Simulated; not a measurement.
# Simulated STM of Pt(100)-(2x1)-Tl surface alloy

Aim: Tersoff-Hamann images and vacuum spectra of Pt(100)-(2x1)-Tl surface alloy.

Method: plane-wave DFT, PBE-D3(BJ), built-in PAW, in the first sound run; inputs show where later runs differ.

## (1) The starting structure

The cell holds 8 atoms: 7 Pt and 1 Tl. Cell: a = 5.544 Å, b = 2.772 Å, c = 23.324 Å, α = 90.0°, β = 90.0°, γ = 90.0°. Vacuum lies along c.

## (2) Relaxation

The structure is relaxed first, because levels and dipoles at a surface follow the positions of the outer atoms.

File input.yaml:

```yaml
crystal:
  lattice:
    - [5.5437171645, 0.0, 0.0]
    - [0.0, 2.7718585823, 0.0]
    - [0.0, 0.0, 23.324]
  atoms:
    - { symbol: Pt, position: [0.25, 0.5, 0.3644314869] }
    - { symbol: Pt, position: [0.75, 0.5, 0.3644314869] }
    - { symbol: Pt, position: [0.0, 0.0, 0.4484651003] }
    - { symbol: Pt, position: [0.5, 0.0, 0.4484651003] }
    - { symbol: Pt, position: [0.25, 0.5, 0.5324987138] }
    - { symbol: Pt, position: [0.75, 0.5, 0.5324987138] }
    - { symbol: Pt, position: [0.0, 0.0, 0.6165323272] }
    - { symbol: Tl, position: [0.5, 0.0, 0.6355685131] }
kpoints:
  mp_grid: { grid: [5, 10, 1] }
hamiltonian:
  xc: pbe
  dispersion: d3bj
scf:
  occupations: { method: fermi_dirac, width: 0.1 }
  convergence: { dr2_threshold: 1.0e-08 }
efield:
  axis: 3
  dipole_correction: true
  ramp_position: 0.97
  ramp_width: 0.06
relax:
  f_tol: 0.015
  max_steps: 90
  constraints: [{ sites: [0, 1, 2, 3] }]
output:
  write_potential: true
  write_density: true
  volumetric_format: npy
```

Run with:

```
dft run input.yaml --threads 4 --pin off --max-ram 6144MiB --backend cpu --events-out ev --progress --plain --runs-dir out
```

Numbers of over 12 decimals in the logs are rounded to 6 here.

Output:

```text
Engine: dft, aarch64-unknown-linux-gnu
Pseudopotentials: kind: paw
Pseudopotential: Pt, paw, valence charge 18, recommended cutoff 420 eV (normal), Pt.paw
Pseudopotential: Tl, paw, valence charge 13, recommended cutoff 420 eV (normal), Tl.paw
Functional definition: PBE
  parameter kappa = 0.804
  parameter beta = 0.066725
  exchange = pbe_x(kappa = kappa, mu = beta*pi^2/3)
  correlation = pbe_c(beta = beta)
Crystal: 8 atoms, lattice volume = 358.406 Å³
Basis set: ecut = 420 eV, 7047 PW (Γ), exchange–correlation on 80×40×320 points (8 copies of the dense FFT grid, shifted against one another)
Bands: 84, of which v1, the nominal top of the filled ones, is band 70 counted from 1 (69 counted from 0)
Symmetry: 4 space group operations
Space group: Pmm2 (ITA 25), of the structure as read, at distance tolerance 7.1e-5 Å
k-points: 18 of 50
Non-local potential: Pt, projectors of the file, l = 0: 3, l = 1: 2, l = 2: 2, l = 3: 1
Non-local potential: Tl, projectors of the file, l = 0: 2, l = 1: 2, l = 2: 2, l = 3: 1
PAW form: soft (Blöchl's): semilocal exchange-correlation on the pseudo side does not see the compensation charge
PAW one-centre angular grid: Pt, 590 points (default); XC on 64 Gauss nodes
PAW one-centre angular grid: Tl, 590 points (default); XC on 64 Gauss nodes
Initial density: superposition of atomic densities (neutral atoms: chi_scale 0, normalization atom), corrected by the library's trained network
Initial wavefunctions: pseudopotential atomic-orbital guess
Functional: x = pbe(κ = 0.804, μ = 0.219515), c = pbe(β = 0.066725)
SCF iter   1: F=—  HF=-99107.005563 eV  |F-HF|=—  |Δ(HF+E_count)|=         —  Δρ=8.71e-3  dr2=3.30e0  ethr=1.77e-3  p=0.076 e·Å  D=3.85e-2 V/Å  ΔV_dip=-0.90 eV  dr2_dipole=9.07e-1  V_vac-E_F(+/−)=4.26/5.15 eV  ⟨swp⟩=8.4  Hψ=6678  notcnv=0  defer=31
efield: sawtooth ramp at fractional position 0.9700 (set: `efield.ramp_position`, or a place that a band, a saddle search or an elastic batch's reference lends), width 0.0600; the density the first Hamiltonian is built on has a dipole p = 0.076 e·Å; the dipole correction subtracts the counter field D = 3.85e-2 V/Å, which shifts the + side's vacuum level by -0.90 eV against the − side's; the planar-averaged density in the ramp window peaks in size at 5.9e-6 e/Å³
preconditioner: auto → LDOS  [metal: Δε(μ)=0.008 eV  Ē_g=8.152 eV  σ=0.100 eV  W_gap=0.02  n_scr=58 (ndim 8)  ℏωp=17.9 eV  f_vac=0.585  D(μ)=12.77/eV (n_scr^D=92)  β→1.0]
SCF iter   2: F=—  HF=-99106.950182 eV  |F-HF|=—  |Δ(HF+E_count)|=   5.54e-2  Δρ=4.46e-3  dr2=2.53e-1  ethr=1.77e-3  p=0.084 e·Å  D=4.23e-2 V/Å  ΔV_dip=-0.99 eV  dr2_dipole=5.53e-2  V_vac-E_F(+/−)=4.65/5.64 eV  ⟨swp⟩=2.0  Hψ=1827  notcnv=0  defer=65
SCF iter   3: F=—  HF=-99106.944917 eV  |F-HF|=—  |Δ(HF+E_count)|=   5.26e-3  Δρ=1.88e-3  dr2=1.13e-1  ethr=1.82e-4  p=0.086 e·Å  D=4.37e-2 V/Å  ΔV_dip=-1.02 eV  dr2_dipole=1.40e-2  V_vac-E_F(+/−)=4.54/5.56 eV  ⟨swp⟩=2.0  Hψ=2208  notcnv=0  defer=69
SCF iter   4: F=—  HF=-99106.936784 eV  |F-HF|=—  |Δ(HF+E_count)|=   8.13e-3  Δρ=6.28e-4  dr2=3.72e-3  ethr=8.15e-5  p=0.090 e·Å  D=4.54e-2 V/Å  ΔV_dip=-1.06 eV  dr2_dipole=5.43e-5  V_vac-E_F(+/−)=4.60/5.66 eV  ⟨swp⟩=2.0  Hψ=2008  notcnv=0  defer=69
SCF iter   5: F=—  HF=-99106.936687 eV  |F-HF|=—  |Δ(HF+E_count)|=   9.64e-5  Δρ=2.78e-4  dr2=8.37e-4  ethr=2.68e-6  p=0.090 e·Å  D=4.55e-2 V/Å  ΔV_dip=-1.06 eV  dr2_dipole=2.22e-7  V_vac-E_F(+/−)=4.60/5.66 eV  ⟨swp⟩=2.6  Hψ=2427  notcnv=0  defer=69
SCF iter   6: F=—  HF=-99106.936689 eV  |F-HF|=—  |Δ(HF+E_count)|=   1.62e-6  Δρ=1.04e-4  dr2=1.95e-4  ethr=6.02e-7  p=0.091 e·Å  D=4.58e-2 V/Å  ΔV_dip=-1.07 eV  dr2_dipole=8.34e-7  V_vac-E_F(+/−)=4.59/5.66 eV  ⟨swp⟩=2.2  Hψ=2014  notcnv=0  defer=69
SCF iter   7: F=—  HF=-99106.936672 eV  |F-HF|=—  |Δ(HF+E_count)|=   1.72e-5  Δρ=4.51e-5  dr2=1.59e-5  ethr=1.40e-7  p=0.091 e·Å  D=4.58e-2 V/Å  ΔV_dip=-1.07 eV  dr2_dipole=8.33e-7  V_vac-E_F(+/−)=4.59/5.66 eV  ⟨swp⟩=1.5  Hψ=1590  notcnv=0  defer=69
SCF iter   8: F=—  HF=-99106.936689 eV  |F-HF|=—  |Δ(HF+E_count)|=   1.72e-5  Δρ=1.97e-5  dr2=3.10e-6  ethr=1.15e-8  p=0.091 e·Å  D=4.58e-2 V/Å  ΔV_dip=-1.07 eV  dr2_dipole=3.00e-8  V_vac-E_F(+/−)=4.59/5.66 eV  ⟨swp⟩=2.0  Hψ=2133  notcnv=0  defer=69
SCF iter   9: F=—  HF=-99106.936331 eV  |F-HF|=—  |Δ(HF+E_count)|=   3.58e-4  Δρ=1.09e-5  dr2=9.47e-7  ethr=2.23e-9  p=0.091 e·Å  D=4.58e-2 V/Å  ΔV_dip=-1.07 eV  dr2_dipole=5.12e-9  V_vac-E_F(+/−)=4.59/5.66 eV  ⟨swp⟩=1.5  Hψ=1660  notcnv=0  defer=66
SCF iter  10: F=—  HF=-99106.936332 eV  |F-HF|=—  |Δ(HF+E_count)|=   4.44e-7  Δρ=4.82e-6  dr2=2.50e-7  ethr=6.81e-10  p=0.091 e·Å  D=4.58e-2 V/Å  ΔV_dip=-1.07 eV  dr2_dipole=2.53e-10  V_vac-E_F(+/−)=4.59/5.66 eV  ⟨swp⟩=1.7  Hψ=1648  notcnv=0  defer=66
SCF iter  11: F=—  HF=-99106.936332 eV  |F-HF|=—  |Δ(HF+E_count)|=   1.78e-7  Δρ=1.25e-6  dr2=1.05e-8  ethr=1.80e-10  p=0.091 e·Å  D=4.58e-2 V/Å  ΔV_dip=-1.07 eV  dr2_dipole=6.74e-11  V_vac-E_F(+/−)=4.59/5.66 eV  ⟨swp⟩=1.9  Hψ=1725  notcnv=0  defer=66
SCF iter  12: F=-99106.936332 eV  HF=-99106.936332 eV  |F-HF|=4.32e-9  |Δ(HF+E_count)|=   4.23e-8  Δρ=4.23e-7  dr2=2.53e-9  ethr=7.19e-12  p=0.091 e·Å  D=4.58e-2 V/Å  ΔV_dip=-1.07 eV  dr2_dipole=1.54e-10  V_vac-E_F(+/−)=4.59/5.66 eV  ⟨swp⟩=9.6  Hψ=10155  notcnv=0
SCF 1 converged in 12 iterations: F = -99106.936332 eV  dr2 = 2.53e-9
  greatest PAW one-centre occupation: 1.000 electrons in one spin orbital (limit 2), on the Pt atom at site 3 (counted from 0), in its partial waves of l = 0
relax step   1: F+E_penalty+E_count = -99106.93633193 eV  Δ(F+E_penalty+E_count) = +0.000e0 eV  max|allowed force component| = 4.252e-1 eV/Å  Δτ_max = 0.0000 Å  (12 SCF iters, accepted)
Initial density: handed on by an earlier stage of this run
Initial wavefunctions: those handed on with the density
iter 1 solved again at ethr=1.54e-4 eV; its pass at ethr=3.10e-3 eV (dr2=2.14e-1 eV) is discarded
SCF iter   1: F=—  HF=-99107.003740 eV  |F-HF|=—  |Δ(HF+E_count)|=         —  Δρ=4.81e-3  dr2=1.58e-1  ethr=1.54e-4  p=0.091 e·Å  D=4.58e-2 V/Å  ΔV_dip=-1.07 eV  dr2_dipole=4.76e-2  V_vac-E_F(+/−)=4.58/5.65 eV  ⟨swp⟩=2.0  Hψ=5877  notcnv=0  defer=57
[...]
SCF iter   6: F=—  HF=-99107.000925 eV  |F-HF|=—  |Δ(HF+E_count)|=   3.53e-4  Δρ=1.23e-5  dr2=1.36e-6  ethr=5.29e-9  p=0.110 e·Å  D=5.58e-2 V/Å  ΔV_dip=-1.30 eV  dr2_dipole=4.00e-9  V_vac-E_F(+/−)=4.36/5.66 eV  ⟨swp⟩=1.4  Hψ=1652  notcnv=0  defer=68
SCF iter   7: F=—  HF=-99107.000926 eV  |F-HF|=—  |Δ(HF+E_count)|=   8.45e-7  Δρ=5.30e-6  dr2=2.11e-7  ethr=9.78e-10  p=0.110 e·Å  D=5.58e-2 V/Å  ΔV_dip=-1.30 eV  dr2_dipole=4.50e-9  V_vac-E_F(+/−)=4.36/5.66 eV  ⟨swp⟩=1.6  Hψ=1586  notcnv=0  defer=68
SCF iter   8: F=—  HF=-99107.000926 eV  |F-HF|=—  |Δ(HF+E_count)|=   2.85e-7  Δρ=1.59e-6  dr2=1.82e-8  ethr=1.52e-10  p=0.110 e·Å  D=5.58e-2 V/Å  ΔV_dip=-1.30 eV  dr2_dipole=3.12e-10  V_vac-E_F(+/−)=4.36/5.66 eV  ⟨swp⟩=2.1  Hψ=1882  notcnv=0  defer=68
SCF iter   9: F=-99107.000926 eV  HF=-99107.000926 eV  |F-HF|=7.44e-9  |Δ(HF+E_count)|=   3.30e-8  Δρ=7.21e-7  dr2=3.61e-9  ethr=7.19e-12  p=0.110 e·Å  D=5.58e-2 V/Å  ΔV_dip=-1.30 eV  dr2_dipole=3.36e-11  V_vac-E_F(+/−)=4.36/5.66 eV  ⟨swp⟩=9.4  Hψ=10219  notcnv=0
SCF 3 converged in 9 iterations: F = -99107.000926 eV  dr2 = 3.61e-9
relax step   3: F+E_penalty+E_count = -99107.00092599 eV  Δ(F+E_penalty+E_count) = -5.115e-3 eV  max|allowed force component| = 2.111e-2 eV/Å  Δτ_max = 0.0207 Å  (9 SCF iters, accepted)
SCF iter   1: F=—  HF=-99107.001337 eV  |F-HF|=—  |Δ(HF+E_count)|=         —  Δρ=1.19e-4  dr2=3.49e-5  ethr=1.57e-6  p=0.110 e·Å  D=5.58e-2 V/Å  ΔV_dip=-1.30 eV  dr2_dipole=1.60e-6  V_vac-E_F(+/−)=4.36/5.66 eV  ⟨swp⟩=2.3  Hψ=2820  notcnv=0  defer=69
efield: sawtooth ramp at fractional position 0.9700 (set: `efield.ramp_position`, or a place that a band, a saddle search or an elastic batch's reference lends), width 0.0600; the density the first Hamiltonian is built on has a dipole p = 0.110 e·Å; the dipole correction subtracts the counter field D = 5.58e-2 V/Å, which shifts the + side's vacuum level by -1.30 eV against the − side's; the planar-averaged density in the ramp window peaks in size at 1.4e-6 e/Å³
preconditioner: auto → LDOS  [metal: Δε(μ)=0.008 eV  Ē_g=8.134 eV  σ=0.100 eV  W_gap=0.02  n_scr=58 (ndim 8)  ℏωp=17.9 eV  f_vac=0.581  D(μ)=12.37/eV (n_scr^D=80)  β→1.0]
SCF iter   2: F=—  HF=-99107.001339 eV  |F-HF|=—  |Δ(HF+E_count)|=   2.12e-6  Δρ=2.91e-5  dr2=1.22e-5  ethr=2.51e-8  p=0.110 e·Å  D=5.56e-2 V/Å  ΔV_dip=-1.30 eV  dr2_dipole=1.19e-6  V_vac-E_F(+/−)=4.37/5.66 eV  ⟨swp⟩=2.6  Hψ=2690  notcnv=0  defer=69
SCF iter   3: F=—  HF=-99107.000987 eV  |F-HF|=—  |Δ(HF+E_count)|=   3.52e-4  Δρ=1.74e-5  dr2=1.88e-6  ethr=8.80e-9  p=0.110 e·Å  D=5.56e-2 V/Å  ΔV_dip=-1.30 eV  dr2_dipole=1.90e-9  V_vac-E_F(+/−)=4.36/5.66 eV  ⟨swp⟩=2.0  Hψ=2243  notcnv=0  defer=69
SCF iter   4: F=—  HF=-99107.000987 eV  |F-HF|=—  |Δ(HF+E_count)|=   1.01e-7  Δρ=6.20e-6  dr2=4.48e-7  ethr=1.36e-9  p=0.110 e·Å  D=5.56e-2 V/Å  ΔV_dip=-1.30 eV  dr2_dipole=1.65e-8  V_vac-E_F(+/−)=4.36/5.66 eV  ⟨swp⟩=2.0  Hψ=2169  notcnv=0  defer=69
SCF iter   5: F=—  HF=-99107.000987 eV  |F-HF|=—  |Δ(HF+E_count)|=   1.12e-7  Δρ=3.50e-6  dr2=1.46e-7  ethr=3.22e-10  p=0.110 e·Å  D=5.56e-2 V/Å  ΔV_dip=-1.30 eV  dr2_dipole=3.38e-9  V_vac-E_F(+/−)=4.36/5.66 eV  ⟨swp⟩=2.0  Hψ=2111  notcnv=0  defer=69
SCF iter   6: F=—  HF=-99107.000988 eV  |F-HF|=—  |Δ(HF+E_count)|=   7.80e-8  Δρ=1.92e-6  dr2=4.58e-8  ethr=1.05e-10  p=0.110 e·Å  D=5.56e-2 V/Å  ΔV_dip=-1.30 eV  dr2_dipole=1.92e-9  V_vac-E_F(+/−)=4.36/5.66 eV  ⟨swp⟩=1.7  Hψ=1794  notcnv=0  defer=69
SCF iter   7: F=-99107.000988 eV  HF=-99107.000988 eV  |F-HF|=7.09e-9  |Δ(HF+E_count)|=   4.79e-8  Δρ=5.72e-7  dr2=4.75e-9  ethr=7.19e-12  p=0.110 e·Å  D=5.56e-2 V/Å  ΔV_dip=-1.30 eV  dr2_dipole=6.49e-10  V_vac-E_F(+/−)=4.36/5.66 eV  ⟨swp⟩=8.0  Hψ=10422  notcnv=0
SCF 4 converged in 7 iterations: F = -99107.000988 eV  dr2 = 4.75e-9
relax step   4: F+E_penalty+E_count = -99107.00098758 eV  Δ(F+E_penalty+E_count) = -6.158e-5 eV  max|allowed force component| = 2.314e-3 eV/Å  Δτ_max = 0.0050 Å  (7 SCF iters, accepted)
NSCF: frozen V_eff on 18 k-points
the band table was solved once a step of the walk had ended and its energy, with any forces and stress, was formed, with the checks that follow a solve (8225 applications of the Hamiltonian). They found nothing against the state; the energy, forces and stress were not computed again (output.eigenvalues in the input reference)
WARN: The input density's exchange-correlation potential varies sharply where the density is thin. Do not read a vacuum level from v_tot or v_xc, or from such a field of the output density. On a cell that repeats whose density bears no net charge and no dipole along the vacuum's axis use v_es (v_loc + v_h of the components); under efield.dipole_correction with no amplitude use v_es + v_field, which holds any external [...]
SCF converged after 7 iterations
Free energy (F): -99107.000988 eV
Harris-Foulkes:  -99107.000988 eV  (|F-HF|=7.09e-9)
Internal energy: -99106.610261 eV  (E = F + TS)
E sigma→0 (E₀):  -99106.805624 eV
Entropy (-TS):   -0.390726 eV (-48.841 meV/atom)
Fermi energy:    4.490466 eV
Dipole field:    D = 0.055575 V/Å  (p = 0.110076 e·Å, saw-weighted, corrected)
Work function:   Φ+ = 4.3651 eV   Φ− = 5.6613 eV
Levels:          The Fermi level and band energies are counted from a zero that moves with the ramp; work functions are not
--- Per-component energies (eV) ---
  E_band       = -3301.238977
  E_kinetic    = 4796.580073
  E_local      = -205777.362001  (includes V_loc(G=0)·N_el)
  E_nonlocal   = 1719.147821
  E_hartree    = 100255.669852
  E_xc         = -2059.138000
  E_vxc        = -2256.414805  (∫ρ·V_xc dr)
  E_paw        = -76344.927753  (= ΣΔE_a)
  E_vpaw       = -2296.586562  (= ΣTr[D̂ρ^β])
  E_aug_tail   = 0.001423  (compensation charges beyond the density's cutoff)
  E_efield     = 0.003059  (sawtooth field / dipole correction)
  E_vefield    = 2.060508  (∫n·V_field dr)
  E_ewald      = 78307.609653
  E_disp       = -4.194388  (pairwise vdW)
  E_smearing   = -0.390726  (= −TS)
  E_closure    = -0.000000  (closes the sum)
  Σ components = -99107.000988   (vs F -99107.000988, Δ=0.00e0)
--- Forces (eV/Å), atoms counted from 1 ---
  atom   1  Pt     0.01679292     0.00000000     0.04165134
  atom   2  Pt    -0.01679292     0.00000000     0.04165134
  atom   3  Pt     0.00000000    -0.00000000    -0.25079362
  atom   4  Pt     0.00000000     0.00000000     0.16637191
  atom   5  Pt    -0.00003643     0.00000000    -0.00064185
  atom   6  Pt     0.00003643    -0.00000000    -0.00064185
  atom   7  Pt     0.00000000     0.00000000     0.00231437
  atom   8  Tl     0.00000000     0.00000000     0.00008544
  max |Σ_I F_I| component: 2.93e-6 eV/Å
--- Band table (eV; the first three rows and the last of 18) ---
  k-point 0: bands = [... 66 lower, 4.1096, 4.2193, 4.4858, 4.5100, 4.5708, 4.6658, 4.7047, 5.0487, ... 10 higher]
  k-point 1: bands = [... 66 lower, 3.7585, 3.8838, 4.3231, 4.4070, 4.4209, 4.6714, 5.3968, 5.5210, ... 10 higher]
  k-point 2: bands = [... 66 lower, 3.7762, 4.0167, 4.2410, 4.5642, 4.7157, 5.0465, 6.0080, 6.1476, ... 10 higher]
  k-point 17: bands = [... 66 lower, 4.5315, 4.6538, 4.6690, 4.9122, 6.9127, 6.9192, 7.2299, 7.3362, ... 10 higher]
--- Relaxed structure (4 steps of the walk, 4 accepted, 0 SCFs on fresh bases) ---
  F+E_penalty+E_count = -99107.00098758 eV   max|allowed force component| = 2.314e-3 eV/Å
  atoms:
    - { symbol: Pt, position: [0.250000, 0.5, 0.364431] }
    - { symbol: Pt, position: [0.75, 0.5, 0.364431] }
    - { symbol: Pt, position: [0.0, 0.0, 0.448465] }
    - { symbol: Pt, position: [0.500000, 0.0, 0.448465] }
    - { symbol: Pt, position: [0.257063, 0.5, 0.533510] }
    - { symbol: Pt, position: [0.742937, 0.5, 0.533510] }
    - { symbol: Pt, position: [0.0, -8.661958200742958e-19, 0.614678] }
    - { symbol: Tl, position: [0.500000, 4.23472880142321e-18, 0.644634] }
```

Run time: 60 s. Hardware: 4 threads of Arm Neoverse V1, shared host; peak memory 1.1 GiB; 3.9 min of CPU time.

The steps of the relaxation:

| step | energy less that of the first step (eV) | largest force component (eV/Å) |
| --- | --- | --- |
| 1 | 0.0000 | 0.4252 |
| 2 | -0.0595 | 0.2757 |
| 3 | -0.0646 | 0.0211 |
| 4 | -0.0647 | 0.0023 |

Forces are held to the 4 operations that the run works with; a distortion that breaks them can't arise in this run.

The atoms that moved most (Å):

| atom | dx | dy | dz | length |
| --- | --- | --- | --- | --- |
| Tl8 | 0.000 | 0.000 | 0.211 | 0.211 |
| Pt5 | 0.039 | 0.000 | 0.024 | 0.046 |
| Pt6 | -0.039 | 0.000 | 0.024 | 0.046 |
| Pt7 | 0.000 | 0.000 | -0.043 | 0.043 |

This step gave:

```yaml
energy_at_zero_smearing: -99106.8056 eV
work_function_upper_face: 4.365 eV
work_function_lower_face: 5.661 eV
dipole_along_the_normal: 0.1101 e·Å
step_between_the_vacuum_levels: -1.296 eV
```

The relaxation took 4 steps and lowered the energy by 0.065 eV; the largest force on the free atoms ends at 0.0023 eV/Å.

The work function of the upper face is 4.37 eV.

[end of part 1 of 3]

[Logs are printed without paths, hosts, clocks, repeated set-up lines and the standing remarks that a program may print on its own settings, such as how far it seeks lower states.]

[Hosts, paths, dates, database ids (printed as entryN), source tags and the programs' standing remarks are cut or masked in the printed files.]
